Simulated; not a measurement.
# 1T-BiSI monolayer in a perpendicular field, part 2 of 2

Wanted: the out-of-plane response of the 1T-BiSI monolayer. A positive field points along +c.

Plane-wave DFT, PBE-D3(BJ), built-in PAW.

So far. Step 2 (Relaxation): The lattice constant a goes from 4.237 to 4.130 Å.

## 3. Single point, field 0

A sawtooth potential applies the field, turning back in the middle of the vacuum. With the dipole correction the typed value is the field outside the slab. The induced dipole is small, so the SCF threshold is tight.

The cell differs from the one that the last finished run ended in (c 36.971 → 21.548 Å).

input.yaml reads:

```yaml
crystal:
  lattice:
    - [4.130409624, 0.0, 0.0]
    - [-2.065204812, 3.5770396625, 0.0]
    - [0.0, 0.0, 21.5481679503]
  atoms:
    - { symbol: I, position: [0.6666666667, 0.3333333333, 0.4176689183] }
    - { symbol: Bi, position: [0.0, 0.0, 0.5192840909] }
    - { symbol: S, position: [0.3333333333, 0.6666666667, 0.5823310817] }
kpoints:
  mp_grid: { grid: [12, 12, 1] }
  band_path:
    path: [[0, 0, 0], [0.5, 0, 0], [0.33333333, 0.33333333, 0], [0, 0, 0]]
    npoints: 16
hamiltonian:
  xc: pbe
  dispersion: d3bj
scf:
  occupations: { method: fermi_dirac, width: 0.02585 }
  convergence: { dr2_threshold: 1.0e-10 }
efield:
  axis: 3
  dipole_correction: true
  ramp_position: 0.97
  ramp_width: 0.06
  amplitude: 0
output:
  dos: { projected: true, e_range: [-6, 5] }
  write_potential: true
  write_density: true
  volumetric_format: npy
  elf: true
```

Run with:

```
> dft run input.yaml --threads 2 --pin off --max-ram 3072MiB --backend cpu --events-out ev --progress --plain --runs-dir out
```

Numbers of over 12 decimals in the logs are rounded to 6 here.

Output:

```text
[...]
Crystal: 3 atoms, lattice volume = 318.366 Å³
Basis set: ecut = 420 eV, 6145 PW (Γ)
Bands: 23, of which v1, the nominal top of the filled ones, is band 19 counted from 1 (18 counted from 0)
Symmetry: 6 space group operations
[...]
k-points: 19 of 144 (time reversal used)
[...]
SCF iter   1: F=—  HF=-20813.466810 eV  |F-HF|=—  |Δ(HF+E_count)|=         —  Δρ=9.63e-4  dr2=1.59e-2  ethr=1.77e-3  p=-0.016 e·Å  D=-9.11e-3 V/Å  ΔV_dip=0.20 eV  dr2_dipole=3.34e-3  V_vac-E_F(+/−)=5.25/5.05 eV  ⟨swp⟩=10.9  Hψ=2870  notcnv=0
efield: sawtooth ramp at fractional position 0.9700 (set: `efield.ramp_position`, or a place that a band, a saddle search or an elastic batch's reference lends), width 0.0600; the density the first Hamiltonian is built on has a dipole p = -0.016 e·Å; the dipole correction subtracts the counter field D = -9.11e-3 V/Å, which shifts the + side's vacuum level by +0.20 eV against the − side's; the planar-averaged density in the ramp window peaks in size at 4.6e-6 e/Å³
[...]
SCF iter   2: F=—  HF=-20813.470545 eV  |F-HF|=—  |Δ(HF+E_count)|=   3.73e-3  Δρ=1.30e-3  dr2=3.32e-2  ethr=4.18e-5  p=-0.045 e·Å  D=-2.58e-2 V/Å  ΔV_dip=0.56 eV  dr2_dipole=7.22e-3  V_vac-E_F(+/−)=5.47/4.92 eV  ⟨swp⟩=3.9  Hψ=903  notcnv=0
[...]
SCF iter  10: F=-20813.467318 eV  HF=-20813.467318 eV  |F-HF|=7.28e-12  |Δ(HF+E_count)|=  3.31e-10  Δρ=6.40e-8  dr2=1.76e-11  ethr=1.00e-12  p=-0.036 e·Å  D=-2.07e-2 V/Å  ΔV_dip=0.45 eV  dr2_dipole=3.40e-15  V_vac-E_F(+/−)=5.47/5.02 eV  ⟨swp⟩=4.6  Hψ=1387  notcnv=0
SCF 1 converged in 10 iterations: F = -20813.467318 eV  dr2 = 1.76e-11
[...]
NSCF: frozen V_eff on 49 k-points
efield: sawtooth ramp at fractional position 0.9700 (kept from the solve that this one continues, or follows in the run), width 0.0600; the density the first Hamiltonian is built on has a dipole p = -0.036 e·Å; the dipole correction subtracts the counter field D = -2.07e-2 V/Å, which shifts the + side's vacuum level by +0.45 eV against the − side's; the planar-averaged density in the ramp window peaks in size at 4.9e-6 e/Å³
[...]
SCF converged after 10 iterations
Free energy (F): -20813.467318 eV
[...]
Internal energy: -20813.467318 eV  (E = F + TS)
E sigma→0 (E₀):  -20813.467318 eV
Fermi energy:    -1.420738 eV
Dipole field:    D = -0.020723 V/Å  (p = -0.036461 e·Å, saw-weighted, corrected)
Work function:   Φ+ = 5.4690 eV   Φ− = 5.0225 eV
Levels:          The Fermi level and band energies are counted from a zero that moves with the ramp; work functions are not
[...]
--- Band table (eV; the first three rows and the last of 19) ---
  k-point 0: bands = [... 15 lower, -3.8209, -2.9540, -2.6930, -2.6930, -0.4457, 0.4315, 0.4315, 3.0851]
  k-point 1: bands = [... 15 lower, -3.8047, -3.0462, -2.7166, -2.6836, -0.2657, 0.4480, 0.5423, 3.1994]
  k-point 2: bands = [... 15 lower, -3.9102, -3.5307, -2.7910, -2.4902, -0.1729, 0.8081, 0.8102, 3.4294]
  k-point 18: bands = [... 15 lower, -5.3845, -3.6444, -3.6299, -2.8263, 1.1407, 1.2089, 1.5903, 5.1800]
```

Elapsed: 9.3 s, on 2 threads of Intel Xeon Platinum 8488C (Sapphire Rapids), shared host; peak memory 0.64 GiB.

Reading the cycles: dr2 is the Hartree energy of the density residual (eV), the measure of convergence; HF is the Harris–Foulkes estimate of the energy, which meets the free energy F at convergence.

This step gave:

```
dipole along the normal            : -0.03646 e·Å
gap along the path                 : 1.997 eV
smallest direct gap along the path : 2.247 eV
step between the vacuum levels     : 0.4466 eV
ionisation energy, upper face      : 6.491 eV
electron affinity, upper face      : 4.494 eV
ionisation energy, lower face      : 6.045 eV
gap, the smaller of path and mesh  : 1.997 eV
```

Running mean over a fixed 2.7 Å (it still follows the layers) of the planar mean; the ramp of the sawtooth is left out. The electron's electrostatic potential energy less the Fermi level by z:

```tsv
z (Å)	electron's electrostatic potential energy less the Fermi level (eV)
2.87	5.02
3.30	5.02
3.74	5.02
4.17	5.02
4.60	5.02
5.03	5.02
5.46	5.01
5.89	4.99
6.32	4.89
6.75	4.55
7.18	3.70
7.61	2.72
8.04	1.71
8.48	0.654
8.91	-0.180
9.34	-1.39
9.77	-3.20
10.20	-4.94
10.63	-5.98
10.92	-6.36
11.35	-6.82
11.78	-6.94
12.21	-5.51
12.64	-2.84
13.07	-0.263
13.50	1.62
13.93	3.25
14.37	4.55
14.80	5.22
15.23	5.40
15.66	5.45
16.09	5.46
16.52	5.47
16.95	5.47
17.38	5.47
17.81	5.47
18.24	5.47
18.68	5.47
```

The density of states has structure finer than the step of the table below, so its rows give means over 0.2 eV, whole bins alone (the curve runs from -6 to 2.96 eV). Peaks (eV: height): -3.35: 6.00, -2.28: 8.71, -2.17: 10.4, -1.37: 9.64, -1.07: 8.87, 2.63: 24.2, 2.93: 23.0.

Table of density of states by energy, zero at the Fermi level of the run, which the smearing sets inside the gap; means over each step:

```tsv
energy (eV)	density of states (states/eV a cell)
-5.2	0
-5.0	0.0111
-4.8	3.26
-4.6	1.95
-4.4	1.36
-4.2	3.36
-4.0	2.11
-3.8	2.18
-3.6	2.62
-3.4	4.20
-3.2	2.70
-3.0	1.98
-2.8	1.44
-2.6	1.27
-2.4	5.09
-2.2	6.47
-2.0	3.25
-1.8	3.38
-1.6	3.79
-1.4	4.94
-1.2	3.76
-1.0	1.40
-0.8	0
-0.6	0
-0.4	0
-0.2	0
0.0	0
0.2	0
0.4	0
0.6	0
0.8	0
1.0	0.102
1.2	0.886
1.4	1.64
1.6	2.73
1.8	1.89
2.0	2.20
2.2	2.48
2.4	2.79
2.6	7.38
2.8	5.75
```

Projected DOS per atom over height of the atomic layer and energy from the Fermi level. Layers: I Bi S from below.

Values in states/eV, 22 rows by 3 columns, each cell a mean:
```
0.72 3.33 1.78
0.38 1.92 0.82
0.27 1.36 0.43
0.35 1.34 0.38
0.12 0.47 0.07
0.00 0.00 0.00
0.00 0.00 0.00
0.00 0.00 0.00
0.00 0.00 0.00
0.12 0.05 0.27
1.99 0.42 1.94
2.24 0.15 1.14
2.89 0.18 1.89
1.35 0.27 1.09
0.66 0.40 0.72
1.20 0.93 1.28
0.69 0.76 0.85
0.78 0.93 0.85
0.56 0.84 0.70
0.25 0.37 0.29
0.00 0.00 0.00
0.00 0.00 0.00
```
Columns: height of the atomic layer (Å) from 9 to 12.5 (not evenly spaced); rows upwards: energy from the Fermi level (eV) from -5.96 to 2.95.

The electronic bands at the labelled points (eV, zero at the Fermi level of the run, which the smearing sets inside the gap):

```tsv
point	band 16	band 17	band 18	band 19	band 20	band 21	band 22	band 23
Γ	-2.40	-1.53	-1.27	-1.27	0.98	1.85	1.85	4.51
halfway	-2.97	-2.15	-1.48	-1.24	1.37	2.52	2.65	4.97
M	-3.48	-2.33	-1.75	-1.70	1.50	2.87	2.93	4.46
halfway	-3.42	-2.24	-2.18	-1.41	2.13	2.65	2.93	5.23
K	-3.96	-2.22	-2.21	-1.41	2.56	2.63	3.01	6.60
halfway	-2.67	-2.30	-1.82	-1.06	1.77	2.36	2.70	5.32
Γ	-2.40	-1.53	-1.27	-1.27	0.98	1.85	1.85	4.51
```

The electronic bands as a text plot (rows in eV, shown from -4.9 to 4.5 only):

```
    4.3 |                    +
    3.9 |
    3.5 |
    3.1 |                ++++++++++++++++++++
    2.7 |          ++++++++++++++++++++++++++++++++++++++
    2.3 |      ++++                ++++     +++++  +++++++++
    1.9 |++++++                  ++              +++++   ++++++++
    1.5 |          ++++++++++++++                     ++++
    1.1 |++++++++++                                       +++++++
    0.8 |
    0.4 |
    0.0 |
   -0.4 |
   -0.8 |
   -1.2 |************               ***     *********************
   -1.6 |****   ********************   *****          ***********
   -2.0 |    ***********       ****   *   ************   ***
   -2.4 |*******        *****************************************
   -2.8 |*** ******                                ***    ***  **
   -3.1 |   *      *****                       ****    ***  ***
   -3.5 |    ***      *****************     ***       *  ***
   -3.9 |       ***            ****    *****       ******
   -4.3 |          ***             *****  **********
   -4.7 |             **************************
         Γ                   M           K                      Γ
```

Electrostatic potential energy in the ca plane at fractional y = 0.000, with atoms of Bi within 0.2 Å of it. With pseudopotentials it is smooth inside the atoms' cores, unlike the true potential.

Ten even steps from '0' (-39 eV) to '9' (4 eV), each cell a mean:
```
99999999999999999999986100005899999999999999
99999999999999999999987410037899999999999999
99999999999999999999998765578999999999999999
99999999999999999998899888888999999999999999
99999999999999999988889999999999999999999999
99999999999999999987889999998899999999999999
99999999999999999988889988889999999999999999
99999999999999999999998877788999999999999999
99999999999999999999998631257899999999999999
99999999999999999999987200016899999999999999
99999999999999999999986000005899999999999999
```
Columns run along c (16.0 Å, from fractional 0.10 to 0.84 of the cell; values clipped at the 3rd and 97th percentile), rows up along a (4.1 Å). Atoms in or near the plane, at fractional coordinates: Bi at (0.52, 0.00).

Valence density in the ca plane at fractional y = 0.000, with atoms of Bi within 0.2 Å of it. It is the smooth field of the valence electrons, not physical close to the nuclei.

Ten steps, logarithmic in the rise over the least value, from '0' (0.0 e/Å³) to '9' (7.5 e/Å³), each cell a mean:
```
00000000000000000000113699974200000000000000
00000000000000000011113578753110000000000000
00000000000000000112222344432210000000000000
00000000000000001223222222222221000000000000
00000000000000001233322111222221000000000000
00000000000000001233332111223321100000000000
00000000000000001233322112222221000000000000
00000000000000001122222233332211000000000000
00000000000000000111122456643110000000000000
00000000000000000001113689863210000000000000
00000000000000000000124799974200000000000000
```
Columns run along c (16.0 Å, from fractional 0.10 to 0.84 of the cell), rows up along a (4.1 Å). Atoms in or near the plane, at fractional coordinates: Bi at (0.52, 0.00).

ELF in the ca plane at fractional y = 0.000, with atoms of Bi within 0.2 Å of it. It is the smooth field of the valence electrons, not physical close to the nuclei.

Values, 6 rows by 16 columns, each cell a mean:
```
0.00 0.00 0.00 0.00 0.00 0.02 0.07 0.13 0.38 0.27 0.28 0.04 0.00 0.00 0.00 0.00
0.00 0.00 0.00 0.00 0.01 0.16 0.50 0.46 0.28 0.34 0.34 0.26 0.05 0.00 0.00 0.00
0.00 0.00 0.00 0.00 0.03 0.37 0.74 0.71 0.25 0.22 0.63 0.58 0.17 0.01 0.00 0.00
0.00 0.00 0.00 0.00 0.03 0.33 0.72 0.69 0.24 0.23 0.57 0.52 0.14 0.01 0.00 0.00
0.00 0.00 0.00 0.00 0.01 0.09 0.35 0.33 0.33 0.38 0.27 0.16 0.03 0.00 0.00 0.00
0.00 0.00 0.00 0.00 0.00 0.01 0.03 0.11 0.37 0.23 0.30 0.03 0.00 0.00 0.00 0.00
```
Columns run along c (16.0 Å, from fractional 0.10 to 0.84 of the cell), rows up along a (4.1 Å). Atoms in or near the plane, at fractional coordinates: Bi at (0.52, 0.00).

The gap is 2.00 eV, with the valence edge 6.49 eV and the conduction edge 4.49 eV under the upper vacuum level. Spin-orbit coupling, left out in this run, matters for the bands of elements this heavy.

## 4. Single point, field 0.1 V/Å

input.yaml: that of step 3 with these lines changed.

```diff
@@ -25,5 +25,4 @@
   ramp_width: 0.06
-  amplitude: 0
+  amplitude: 0.1
 output:
-  dos: { projected: true, e_range: [-6, 5] }
   write_potential: true
@@ -31,2 +30 @@
   volumetric_format: npy
-  elf: true
```

Output:

```text
[...]
Crystal: 3 atoms, lattice volume = 318.366 Å³
Basis set: ecut = 420 eV, 6145 PW (Γ)
Bands: 23, of which v1, the nominal top of the filled ones, is band 19 counted from 1 (18 counted from 0)
Symmetry: 6 space group operations
[...]
k-points: 19 of 144 (time reversal used)
[...]
--- Band table (eV; the first three rows and the last of 19) ---
  k-point 0: bands = [... 15 lower, -3.8228, -2.9455, -2.7116, -2.7116, -0.4585, 0.4252, 0.4252, 2.8482]
  k-point 1: bands = [... 15 lower, -3.8124, -3.0608, -2.7348, -2.6835, -0.2760, 0.4390, 0.5360, 2.9515]
  k-point 2: bands = [... 15 lower, -3.9263, -3.5405, -2.8085, -2.4934, -0.1800, 0.7972, 0.8038, 3.1892]
  k-point 18: bands = [... 15 lower, -5.3944, -3.6510, -3.6485, -2.8366, 1.1336, 1.2014, 1.5818, 5.1945]
[key lines of the parts left out:]
SCF converged after 12 iterations
Free energy (F): -20813.465918 eV
Fermi energy:    -1.429432 eV
Dipole field:    D = 0.004809 V/Å  (p = 0.008462 e·Å, saw-weighted, corrected)
```

Elapsed: 9.8 s, on 2 threads; peak memory 0.61 GiB.

The dipole is 0.00846 e·Å, 0.0449 e·Å from its value without field, and the gap 1.989 eV.

## 5. Single point, field -0.1 V/Å

input.yaml: that of step 4 with these lines changed.

```diff
@@ -25,3 +25,3 @@
   ramp_width: 0.06
-  amplitude: 0.1
+  amplitude: -0.1
 output:
```

Output:

```text
[...]
Crystal: 3 atoms, lattice volume = 318.366 Å³
Basis set: ecut = 420 eV, 6145 PW (Γ)
Bands: 23, of which v1, the nominal top of the filled ones, is band 19 counted from 1 (18 counted from 0)
Symmetry: 6 space group operations
[...]
k-points: 19 of 144 (time reversal used)
[...]
--- Band table (eV; the first three rows and the last of 19) ---
  k-point 0: bands = [... 15 lower, -3.8198, -2.9633, -2.6753, -2.6753, -0.4338, 0.4370, 0.4370, 3.2233]
  k-point 1: bands = [... 15 lower, -3.7978, -3.0328, -2.6994, -2.6842, -0.2565, 0.4559, 0.5479, 3.3596]
  k-point 2: bands = [... 15 lower, -3.8953, -3.5217, -2.7744, -2.4877, -0.1667, 0.8157, 0.8177, 3.5611]
  k-point 18: bands = [... 15 lower, -5.3757, -3.6385, -3.6123, -2.8169, 1.1468, 1.2155, 1.5980, 5.1626]
[key lines of the parts left out:]
SCF converged after 12 iterations
Free energy (F): -20813.473210 eV
Fermi energy:    -1.412884 eV
Dipole field:    D = -0.046253 V/Å  (p = -0.081378 e·Å, saw-weighted, corrected)
```

The job ended after 9.8 s (2 threads; peak memory 0.61 GiB; 19 s of CPU time).

The dipole is -0.0814 e·Å, -0.0449 e·Å from its value without field, and the gap 2.005 eV.

## 6. Response, atoms held

This step: plane-wave DFT, PBE-D3(BJ), built-in PAW; response to a field along the normal, atoms held.

The dipoles give the slope, and the difference of two potentials shows where the field is screened.

This step gave:

```
equivalent conductor thickness p/(ε₀AE) : 5.502 Å
distance between the outer atoms        : 3.548 Å
```

The dipole of the cell by applied field:

```tsv
applied field (V/Å)	dipole of the cell (e·Å)
-0.1000	-0.0814
0.0000	-0.0365
0.1000	0.00846
```

Local field over the applied field, running mean. From the potentials at -0.1 and 0.1 V/Å; running mean over 2.5 Å. The local field over applied field by z:

```tsv
z (Å)	local field over applied field
4.5	0.999
5.0	0.996
5.5	0.987
6.0	0.962
6.5	0.901
7.0	0.783
7.5	0.620
8.0	0.440
8.5	0.271
9.0	0.141
9.5	0.0764
10.0	0.0578
10.5	0.0507
11.0	0.0502
11.5	0.0662
12.0	0.105
12.5	0.196
13.0	0.348
13.5	0.526
14.0	0.695
14.5	0.838
15.0	0.930
15.5	0.974
16.0	0.991
16.5	0.997
17.0	0.999
17.5	1.000
```

Electrons, planar mean, per unit field. Induced electron density against z:

```tsv
z (Å)	induced electron density (e/Å³ per V/Å)
4.02	1.5e-6
4.45	4.5e-6
4.74	9.1e-6
5.17	2.6e-5
5.46	5.1e-5
5.89	1.4e-4
6.18	2.6e-4
6.61	6.2e-4
6.90	0.00107
7.33	0.00220
7.61	0.00310
8.04	0.00344
8.33	0.00228
8.76	0.00129
9.19	1.7e-4
9.48	1.4e-4
9.91	-4.2e-4
10.20	-6.2e-4
10.63	-6.8e-5
10.92	3.0e-4
11.35	8.2e-4
11.64	3.6e-4
12.07	-9.7e-4
12.35	-0.00127
12.79	-0.00156
13.22	-0.00298
13.50	-0.00329
13.93	-0.00231
14.22	-0.00150
14.65	-6.8e-4
14.94	-3.8e-4
15.37	-1.5e-4
15.66	-8.1e-5
16.09	-3.0e-5
16.38	-1.5e-5
16.81	-5.3e-6
17.09	-2.6e-6
17.53	-9.0e-7
```

The smaller of the gaps on the path and on the k-mesh, counted as 0 under 0.03 eV. Gap against applied field:

```tsv
applied field (V/Å)	gap (eV)
-0.1000	2.01
0.0000	2.00
0.1000	1.99
```

By hand: between -0.1 and 0.1 V/Å the dipole changes by 0.08984 e·Å, a slope of 0.4492 e·Å²/V. A perfect conductor of thickness t has p = ε₀AEt, so t = 180.95 × 0.4492 / 14.775 = 5.50 Å (e/ε₀ = 180.95 V·Å, A in Å²).

The induced dipole is that of a conductor 5.50 Å thick.

## 7. Outcome

```
gap without field                          : 2.00 eV
ionisation energy, upper face              : 6.49 eV
electron affinity, upper face              : 4.49 eV
step between the vacuum levels             : 0.447 eV
equivalent conductor thickness, atoms held : 5.50 Å
```

What this shows: The induced dipole equals that of a perfect conductor 5.50 Å thick, while the outer atoms lie 3.55 Å apart; an out-of-plane ε follows only once a thickness t is chosen, by 1 − 1/ε = 5.50 Å / t. The two faces differ: the vacuum level above lies 0.45 eV higher than the one below. The gap stays within 0.01 eV of 2.00 eV over the fields run, up to 0.1 V/Å in size. Semilocal functionals give gaps that are too small, and excitons are not included. Spin-orbit coupling is left out, which matters for the bands of elements this heavy.

[Logs are printed without paths, hosts, clocks, repeated set-up lines and the standing remarks that a program may print on its own settings, such as how far it seeks lower states.]

[Hosts, paths, dates, database ids (printed as entryN), source tags and the programs' standing remarks are cut or masked in the printed files.]

[Maps of the electrostatic potential energy from the program leave out the sawtooth potential of an applied field or a dipole correction, so their vacuum need not be flat; planar profiles and work functions include it.]

[The density of states shown here was stored with 400 of the rows of the run's finer table, so its peaks can read low, often by over a quarter, or be missed, and its means over a window can be off by a tenth or more.]
